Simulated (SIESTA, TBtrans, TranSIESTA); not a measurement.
# 11 atomic layers of GaSb(001), Sb-terminated, between W(100) leads (relaxed at zero bias, lead layers held): electron transport, part 2 of 4

Aim: how much does the transmission of 11 atomic layers of GaSb(001), Sb-terminated, between W(100) leads (relaxed at zero bias, lead layers held) hang on the level of theory, and what does each level cost? The current runs along the third cell vector; the first and last atoms are layers of the leads.

SIESTA 5.4.2, TranSIESTA 5.4.2 and TBtrans 5.4.2; PBE, numerical atomic orbitals (DZP), PseudoDojo norm-conserving files converted to PSML; other levels are named step by step (the session's first sound run).

So far. Step 2 (Relaxation with the leads held): The path lists 11 of the run's 12 geometries; the energy of the last one is missing from the table. From the first geometry to the last the energy changes by -1.11 eV. Step 3 (Bulk run of the lead): SIESTA lists orbital radii in bohr. The longest on the lead's atoms, 6.68 bohr, is 3.54 Å, so two such orbitals overlap up to 7.07 Å; the nearest atoms of layers two apart are 8.26 Å apart.

**4. Self-consistent junction, 0 V**

This step: PBE, numerical atomic orbitals (DZP), PseudoDojo norm-conserving files converted to PSML; open system by non-equilibrium Green functions (TranSIESTA 5.4.2).

System of this step: 11 atomic layers of GaSb(001), Sb-terminated, between W(100) leads as built, then relaxed. The cell holds 37 atoms: 26 W, 6 Sb and 5 Ga. Its edges and angles: a = 4.497 Å, b = 4.497 Å, c = 38.554 Å, α = 90.0°, β = 90.0°, γ = 90.0°. Regions: left electrode layer, 8 atoms (8 W); scattering region, 21 atoms (10 W, 6 Sb and 5 Ga); right electrode layer, 8 atoms (8 W). The structure's axis is c.

The scattering region is made self-consistent with the leads attached; the density comes from a contour in the complex plane, and the charge is free to flow in or out.

The input, DEV.fdf:

```
SystemLabel DEV
NumberOfAtoms 37
NumberOfSpecies 3
%block ChemicalSpeciesLabel
  1 74 W
  2 51 Sb
  3 31 Ga
%endblock ChemicalSpeciesLabel
LatticeConstant 1.0 Ang
%block LatticeVectors
  4.497199 0.000000 0.000000
  0.000000 4.497199 0.000000
  0.000000 0.000000 38.553821
%endblock LatticeVectors
AtomicCoordinatesFormat Ang
%block AtomicCoordinatesAndAtomicSpecies
  0.000000 0.000000 0.795000 1
  2.248600 2.248600 0.795000 1
  2.248600 0.000000 2.385000 1
  0.000000 2.248600 2.385000 1
  0.000000 0.000000 3.975000 1
  2.248600 2.248600 3.975000 1
  2.248600 0.000000 5.565000 1
  0.000000 2.248600 5.565000 1
  0.000000 0.000002 7.140862 1
  2.248600 2.248599 7.196220 1
  2.248601 -0.000000 8.680718 1
  -0.000000 2.248600 8.672443 1
  0.000001 0.000002 10.450183 2
  2.248600 0.000001 12.255886 3
  2.248600 2.248600 13.819745 2
  0.000000 2.248600 15.404592 3
  0.000000 0.000000 16.950312 2
  2.248600 0.000000 18.481337 3
  2.248600 2.248600 20.012799 2
  0.000000 2.248600 21.557112 3
  0.000000 0.000000 23.139826 2
  2.248600 -0.000000 24.698816 3
  2.248598 2.248599 26.505558 2
  2.248613 0.000000 28.279067 1
  -0.000001 2.248599 28.285661 1
  0.000006 0.000001 29.764136 1
  2.248600 2.248600 29.819010 1
  2.248601 0.000001 31.396810 1
  0.000001 2.248600 31.394188 1
  0.000000 0.000000 32.988821 1
  2.248600 2.248600 32.988821 1
  2.248600 0.000000 34.578821 1
  0.000000 2.248600 34.578821 1
  0.000000 0.000000 36.168821 1
  2.248600 2.248600 36.168821 1
  2.248600 0.000000 37.758821 1
  0.000000 2.248600 37.758821 1
%endblock AtomicCoordinatesAndAtomicSpecies
XC.Functional GGA
XC.Authors PBE
PAO.BasisSize DZP
PAO.EnergyShift 0.01 Ry
PAO.SplitNorm 0.15
Mesh.Cutoff 300 Ry
ElectronicTemperature 300 K
Spin non-polarized
MaxSCFIterations 200
SCF.MustConverge true
SCF.DM.Tolerance 0.002
SCF.H.Tolerance 0.03 eV
TS.SCF.DM.Tolerance 0.0001
TS.SCF.H.Tolerance 2.205e-04 Ry
SCF.Mixer.Method Pulay
SCF.Mixer.Weight 0.05
SCF.Mixer.History 10
WriteMullikenPop 1
%block kgrid.MonkhorstPack
  6 0 0 0.0
  0 6 0 0.0
  0 0 2 0.0
%endblock kgrid.MonkhorstPack
%block TS.Elecs
  Left
  Right
%endblock TS.Elecs
%block TS.Elec.Left
  HS ELEC.TSHS
  DM-init bulk
  chemical-potential Left
  semi-inf-direction -A3
  electrode-position 1
  bulk true
  Eta 0.0001 eV
  Out-of-core true
  tbt.Out-of-core false
%endblock TS.Elec.Left
%block TS.Elec.Right
  HS ELEC.TSHS
  DM-init bulk
  chemical-potential Right
  semi-inf-direction +A3
  electrode-position end -1
  bulk true
  Eta 0.0001 eV
  Out-of-core true
  tbt.Out-of-core false
%endblock TS.Elec.Right
%block TS.ChemPots
  Left
  Right
%endblock TS.ChemPots
%block TS.ChemPot.Left
  mu V/2
  contour.eq
    begin
      C-Left
      T-Left
    end
%endblock TS.ChemPot.Left
%block TS.Contour.C-Left
  part circle
  from -100.0 eV + V/2 to -10 kT + V/2
  points 40
  method g-legendre
%endblock TS.Contour.C-Left
%block TS.Contour.T-Left
  part tail
  from prev to inf
  points 10
  method g-fermi
%endblock TS.Contour.T-Left
%block TS.ChemPot.Right
  mu -V/2
  contour.eq
    begin
      C-Right
      T-Right
    end
%endblock TS.ChemPot.Right
%block TS.Contour.C-Right
  part circle
  from -100.0 eV - V/2 to -10 kT - V/2
  points 40
  method g-legendre
%endblock TS.Contour.C-Right
%block TS.Contour.T-Right
  part tail
  from prev to inf
  points 10
  method g-fermi
%endblock TS.Contour.T-Right
TS.Elecs.Neglect.Principal true
TS.Contours.Eq.Pole 2.5 eV
%block TS.Contours.nEq
  neq
%endblock TS.Contours.nEq
%block TS.Contour.nEq.neq
  part line
  from -|V|/2 - 5 kT to |V|/2 + 5 kT
  delta 0.02 eV
  method mid-rule
%endblock TS.Contour.nEq.neq
Diag.ParallelOverK true
SaveElectrostaticPotential true
DM.UseSaveDM true
SolutionMethod transiesta
TS.Voltage 0 eV
TS.SCF.dQ.Converge false
TS.Contours.nEq.Eta 0.005 eV
```

Launch:

```
OMP_NUM_THREADS=1 mpirun -n 4 siesta DEV.fdf > dzp.scf0.out
```

The log of the run:

```text
[set-up: chosen lines alone; mixer, timer, moment and ruler lines and repeats of a warning are left out throughout]
                           *  WELCOME TO SIESTA  *
reinit: Reading from file DEV.fdf
reinit: System Label: DEV
Semicore shell(s) with  8 electrons included in the valence for W
Semicore shell(s) with 10 electrons included in the valence for Sb
Semicore shell(s) with 10 electrons included in the valence for Ga
# WARNING: This information might be incomplete!
siesta: System type = bulk
initatomlists: Number of atoms, orbitals, and projectors:     37   692  1030
redata: Spin configuration                          = none
redata: Mesh Cutoff                                 =   300.0000 Ry
redata: Max. number of SCF Iter                     =      200
Total number of electrons:   519.000000
siesta: k-grid: Number of k-points = 46
Electrode: Left has very few k-points in the semi-infinite direction, at least 20 is recommended.
ts: Voltage                                         =    0.0000 Volts
ts: Electronic temperature                          =  300.000000 K
ts: Solution method                                 =    BTD
ts:           >> Electrodes <<
ts: >> Left
ts:   Semi-infinite direction for electrode         = negative wrt. E3
ts:   Chemical shift                                =    0.000000 eV
ts:   Electronic temperature                        =  300.000000 K
ts:   Bulk H, S in electrode region                 =    T
ts: >> Right
ts:   Semi-infinite direction for electrode         = positive wrt. E3
ts:   Chemical shift                                =    0.000000 eV
ts:   Electronic temperature                        =  300.000000 K
ts:   Bulk H, S in electrode region                 =    T
ts:            >> Residual contour <<
ts:    Number of poles                              =   16
ts:          >> Equilibrium contour <<
 Left principal cell is perfect!
 Right principal cell is perfect!
Attempting to read DM, EDM from TSDE file... Failed...
Attempting to read DM from file... Failed...
transiesta: Initialization run using siesta
InitMesh: MESH = 48 x 48 x 432 = 995328
InitMesh: Mesh cutoff (required, used) =   300.000   314.848 Ry
[...]
iscf     Eharris(eV)        E_KS(eV)     FreeEng(eV)     dDmax    Ef(eV) dHmax(eV)
   scf:    1   -78453.184735   -78752.294246   -78752.322495  1.331164 -2.408163116.400673
   scf:    2   -64608.175077   -74546.539427   -74546.612149  0.766752 -0.154281769.783759
   scf:    3   -78583.919015   -78861.757176   -78861.791402  0.788124 -2.307868 24.266643
   scf:    4   -78871.477150   -78868.002364   -78868.041670  0.047494 -2.197481 14.621048
   scf:    5   -78868.499127   -78869.035463   -78869.074845  0.022296 -2.192214 11.552437
   scf:    6   -78868.131007   -78871.714532   -78871.757997  0.059230 -2.189290 18.993307
   scf:    7   -78878.701288   -78875.613688   -78875.658711  0.084739 -2.435594 20.865787
   scf:    8   -78808.967728   -78853.040930   -78853.084650  0.174674 -2.613691 49.909398
   scf:    9   -78890.933893   -78880.853862   -78880.902943  0.072023 -2.984812 14.856658
   scf:   10   -78869.684783   -78879.723353   -78879.774089  0.034984 -3.176807 15.153192
   scf:   11   -78883.643542   -78882.560117   -78882.613104  0.029468 -3.138477  4.886070
   scf:   12   -78882.250362   -78882.683128   -78882.735317  0.011862 -3.136492  3.586822
   scf:   13   -78882.691699   -78882.781097   -78882.835034  0.009535 -3.130143  0.661496
   scf:   14   -78882.750563   -78882.781092   -78882.834853  0.002611 -3.146200  1.607059
   scf:   15   -78882.789473   -78882.802881   -78882.856492  0.003950 -3.142547  0.569945
   scf:   16   -78882.804426   -78882.805103   -78882.858791  0.000772 -3.145543  0.138357
   scf:   17   -78882.807360   -78882.806371   -78882.860088  0.001822 -3.149035  0.058470
   scf:   18   -78882.807007   -78882.806726   -78882.860446  0.000739 -3.148830  0.066174
   scf:   19   -78882.806875   -78882.806816   -78882.860540  0.000221 -3.148714  0.035217
   scf:   20   -78882.806915   -78882.806884   -78882.860632  0.000633 -3.149746  0.046288
   scf:   21   -78882.806995   -78882.806946   -78882.860687  0.000299 -3.150282  0.013602
SCF Convergence by DM+H criterion
max |DM_out - DM_in|         :     0.0002993103
max |H_out - H_in|      (eV) :     0.0136023310
SCF cycle converged after 21 iterations
[...]
*  WELCOME TO TRANSIESTA  *
[...]
transiesta: Initializing bulk DM in electrodes.
[...]
transiesta: Charge distribution, target =    519.00000
Total charge                  [Q]  :    518.90341
Device                        [D]  :    290.86264
Left                          [E1] :   107.82077
Left                 / device [C1] :     4.03488
Right                         [E2] :   107.82077
Right                / device [C2] :     4.18511
Other                         [O]  :      4.17923
Excess charge                [dQ]  : -9.65874E-02
ts-q:         D        E1        C1        E2        C2         dQ
ts-q:  1679.676   107.821 -1242.641   107.821 -1527.598 -0.139E+04
[...]
iscf     Eharris(eV)        E_KS(eV)     FreeEng(eV)     dDmax    Ef(eV) dHmax(eV)
ts-scf:    1 14473659.715074  8024056.286174  8024056.286174********** -3.150282**********
[... further lines left out ...]
ts-q:     0.169   107.821    -0.284   107.821    -0.236 -0.300E+03
ts-scf:   16     5358.222839     5357.202950     5357.202950  0.024896 -3.150282135.386555
mix: Pulay -- inversion failed, > SVD [rank/size] 6 / 9
ts-q:     0.168   107.821    -0.288   107.821    -0.232 -0.300E+03
ts-scf:   17     5356.708654     5356.148498     5356.148498  0.055661 -3.150282100.020857
ts-q:     0.168   107.821    -0.287   107.821    -0.233 -0.300E+03
ts-scf:   18     5356.424379     5356.511308     5356.511308  0.016915 -3.150282109.939216
ts-q:     0.167   107.821    -0.293   107.821    -0.227 -0.300E+03
ts-scf:   19     5355.836716     5354.734730     5354.734730  0.081968 -3.150282 53.387256
ts-q:     0.165   107.821    -0.321   107.821    -0.211 -0.300E+03
ts-scf:   20     5354.019016     5341.077264     5341.077264  0.193738 -3.150282101.448889
ts-q:     0.166   107.821    -0.305   107.821    -0.219 -0.300E+03
ts-scf:   21     5341.541836     5349.457696     5349.457696  0.113644 -3.150282 16.174150
ts-q:     0.166   107.821    -0.300   107.821    -0.221 -0.300E+03
ts-scf:   22     5350.012659     5352.162453     5352.162453  0.038256 -3.150282  4.163843
ts-q:     0.166   107.821    -0.299   107.821    -0.221 -0.300E+03
ts-scf:   23     5352.250526     5352.873735     5352.873735  0.009759 -3.150282  1.109863
ts-q:     0.166   107.821    -0.299   107.821    -0.221 -0.300E+03
ts-scf:   24     5352.705822     5352.894438     5352.894438  0.002894 -3.150282  0.083790
ts-q:     0.166   107.821    -0.299   107.821    -0.221 -0.300E+03
ts-scf:   25     5352.892659     5352.880939     5352.880939  0.000203 -3.150282  0.005533
ts-q:     0.166   107.821    -0.299   107.821    -0.221 -0.300E+03
ts-scf:   26     5352.880894     5352.881482     5352.881482  0.000006 -3.150282  0.008502
ts-q:     0.166   107.821    -0.299   107.821    -0.221 -0.300E+03
ts-scf:   27     5352.881638     5352.879959     5352.879959  0.000016 -3.150282  0.000111
SCF Convergence by DM+H criterion
max |DM_out - DM_in|         :     0.0000161318
max |H_out - H_in|      (eV) :     0.0001106032
     Q(TS) - Q(dev)          :  -299.5342074894
SCF cycle converged after 27 iterations
[...]
siesta: E_KS(eV) =            19570.8116
[...]
Max 5002.433515    constrained
[...]
Max 5002.433515    constrained
[...]
transiesta: Charge distribution, target =    519.00000
Total charge                  [Q]  :    219.46579
Device                        [D]  :      0.16558
Left                          [E1] :   107.82077
Left                 / device [C1] :    -0.29922
Right                         [E2] :   107.82077
Right                / device [C2] :    -0.22134
Other                         [O]  :      4.17923
Excess charge                [dQ]  : -2.99534E+02
[...]
siesta: Final energy (eV):
siesta:  Band Struct. = -106714.658759
siesta:       Kinetic =    8768.865297
siesta:       Hartree = -613238.759270
siesta:         Edftu =       0.000000
siesta:       Eso     =       0.000000
siesta:    Ext. field =       0.000000
siesta:         Exch. =  -11279.482397
siesta:         Corr. =    -711.032912
siesta:     Bulk bias =       0.000000
siesta:   Exch.-corr. =  -11990.515310
siesta:  Ion-electron =  578176.152050
siesta:       Ion-ion =   57855.068875
siesta:       Ekinion =       0.000000
siesta: D3 dispersion =       0.000000
siesta:         Total =   19570.811641
ts:         E-dN  =       0.000000
ts:     Band Stru =     287.403079
ts:       Kinetic =       2.350528
ts:      Ion-elec =  572724.735136
ts:         Total =    5352.879959
siesta:         Fermi =      -3.150282
[...]
WARNING: BASIS_ENTHALPY and BASIS_HARRIS_ENTHALPY files are deprecated. They will be removed in future releases.
[...]
Job completed
Job completed
```

It took 15 min on 4 MPI ranks of Arm Neoverse V1, shared host; peak memory 1.8 GiB.

The run finished; it serves as a test, and its numbers are not taken as the result.

The cycle met its tolerances with 300 electrons missing, so this case is not a sound solution and its transmission is not used. The charge balance is the check that shows it.

**5. The junction at zero bias, case periodic cell**

This step: PBE, numerical atomic orbitals (DZP), PseudoDojo norm-conserving files converted to PSML; periodic run of the junction (SIESTA 5.4.2).

Changed here: periodic cell. A periodic run needs no contour and no self-energies in its cycle; at zero bias it agrees with the open one where the leads screen well.

DEV.fdf: that of step 4 with these lines changed.

```diff
@@ -64,6 +64,4 @@
 SCF.MustConverge true
-SCF.DM.Tolerance 0.002
-SCF.H.Tolerance 0.03 eV
-TS.SCF.DM.Tolerance 0.0001
-TS.SCF.H.Tolerance 2.205e-04 Ry
+SCF.DM.Tolerance 0.0001
+SCF.H.Tolerance 0.001 eV
 SCF.Mixer.Method Pulay
@@ -161,5 +159,3 @@
 DM.UseSaveDM true
-SolutionMethod transiesta
-TS.Voltage 0 eV
-TS.SCF.dQ.Converge false
-TS.Contours.nEq.Eta 0.005 eV
+SolutionMethod diagon
+TS.HS.Save true
```

Launch:

```
OMP_NUM_THREADS=1 mpirun -n 4 siesta DEV.fdf > periodic.scf0.out
```

The log of the run:

```text
[...]
initatomlists: Number of atoms, orbitals, and projectors:     37   692  1030
siesta: k-grid: Number of k-points = 46
Attempting to read DM from file... Failed...
InitMesh: MESH = 48 x 48 x 432 = 995328
[...]
iscf     Eharris(eV)        E_KS(eV)     FreeEng(eV)     dDmax    Ef(eV) dHmax(eV)
[...]
scf:   24   -78882.807055   -78882.807044   -78882.860758  0.000107 -3.330101  0.002540
   scf:   25   -78882.807061   -78882.807053   -78882.860761  0.000087 -3.330040  0.001744
   scf:   26   -78882.807056   -78882.807054   -78882.860762  0.000033 -3.330022  0.001414
   scf:   27   -78882.807060   -78882.807057   -78882.860763  0.000086 -3.329988  0.000899
[...]
SCF Convergence by DM+H criterion
max |DM_out - DM_in|         :     0.0000861669
max |H_out - H_in|      (eV) :     0.0008985404
SCF cycle converged after 27 iterations
siesta:         Total =  -78882.807057
siesta:         Fermi =      -3.329988
Job completed
```

The job ended after 8.6 min (4 MPI ranks; peak memory 1.8 GiB).

Counted from each run's Fermi level, the end layer's on-site energies lie 0.048 eV from those of the bulk electrode, a small step on average.

[end of part 2 of 4]

[Logs are printed without paths, hosts, clocks, repeated set-up lines and the standing remarks that a program may print on its own settings, such as how far it seeks lower states.]

[Hosts, paths, dates, database ids (printed as entryN), source tags and the programs' standing remarks are cut or masked in the printed files.]

[The hand estimate by Mott's formula is printed only where it lies within 25 % of the full integral.]
